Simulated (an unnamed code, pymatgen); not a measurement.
# An unknown phase: cell and symmetry from its lines

The list is the powder pattern of one crystalline phase, taken with Cu Kα1 X-rays, λ = 1.54056 Å. It contains Ba, Ni and Ti. Its calculated density is 4.88 g/cm³.

Calculated pattern (pymatgen): kinematic powder X-ray diffraction, neutral independent atoms without anomalous dispersion, Lorentz-polarisation factor of an unpolarised beam without monochromator, isotropic B of 1.09 Å² (Ba), 1.24 Å² (Ni) and 1.59 Å² (Ti). Listed are lines of intensity 0.1 or more between 10° and 70°, the first 20.

```csv
2θ (°),I
15.316,1.2
21.294,31.0
28.211,16.0
30.605,100.0
30.914,14.7
32.253,75.6
40.321,49.4
42.341,1.6
44.058,9.8
46.040,8.1
47.128,1.4
51.455,38.5
51.657,12.2
55.835,30.5
58.342,13.7
59.633,0.9
61.245,6.7
62.833,1.6
63.718,2.1
64.421,2.8
```

Q: What are the crystal system, the lattice parameters and the possible space groups?

A cell with tetragonal axes accounts for every line: 1/d² = (h² + k²)/a² + l²/c². Least squares over the listed lines gives 1/a² = 0.050050 and 1/c² = 0.007482 Å⁻².

```
2θ (°)  1/d² obs  hkl  1/d² calc
15.316   0.02993  002    0.02993
21.294   0.05753  101    0.05753
28.211   0.10010  110    0.10010
30.605   0.11739  103    0.11739
30.914   0.11971  004    0.11972
32.253   0.13003  112    0.13003
40.321   0.20020  200    0.20020
42.341   0.21982  114    0.21982
44.058   0.23711  105    0.23711
46.040   0.25773  211    0.25773
47.128   0.26936  006    0.26936
51.455   0.31759  213    0.31759
51.657   0.31992  204    0.31992
55.835   0.36946  116    0.36946
58.342   0.40041  220    0.40040
59.633   0.41668  107    0.41668
61.245   0.43731  215    0.43731
62.833   0.45794  301    0.45794
63.718   0.46956  206    0.46956
64.421   0.47886  008    0.47886
```

Cell: a = 4.4699 Å, c = 11.5607 Å; volume 231.0 Å³.

All indices obey h+k+l=2n, so the lattice is body-centred (I). The space group sets no further condition on zones or rows. Absences alone leave I4, I-4, I4/m, I422, I4mm, I-4m2, I-42m and I4/mmm; intensities must choose among them.

The cell's mass is ρV/1.6605 = 679 u, which 2 × BaTi3Ni (339.62 u each) matches.

Structure used (BaTi₃Ni, I-4m2 (no. 119)):

```
site  atom    x    y       z
  2a    Ba    0    0       0
  2d    Ni  1/2    0     1/4
  2c    Ti    0  1/2     1/4
  4e    Ti    0    0  0.3456
```

A made-up structure: cell and coordinates come from a PBE relaxation of a made-up starting structure.

Run times and hardware (BaTi3Ni), all on 4 threads of Arm Neoverse V2, shared host:

| program | run | level | atoms | k-mesh | cutoff | wall time |
| --- | --- | --- | --- | --- | --- | --- |
| pymatgen | X-ray powder pattern | – | – | – | – | 0.91 s |
| unnamed code | cell relaxation | PBE, spin-polarised | 5 | 8×8×8 | 420 eV | 2.6 min |

[Logs are printed without paths, hosts, clocks, repeated set-up lines and the standing remarks that a program may print on its own settings, such as how far it seeks lower states.]

[A formula made up here can match a known compound.]
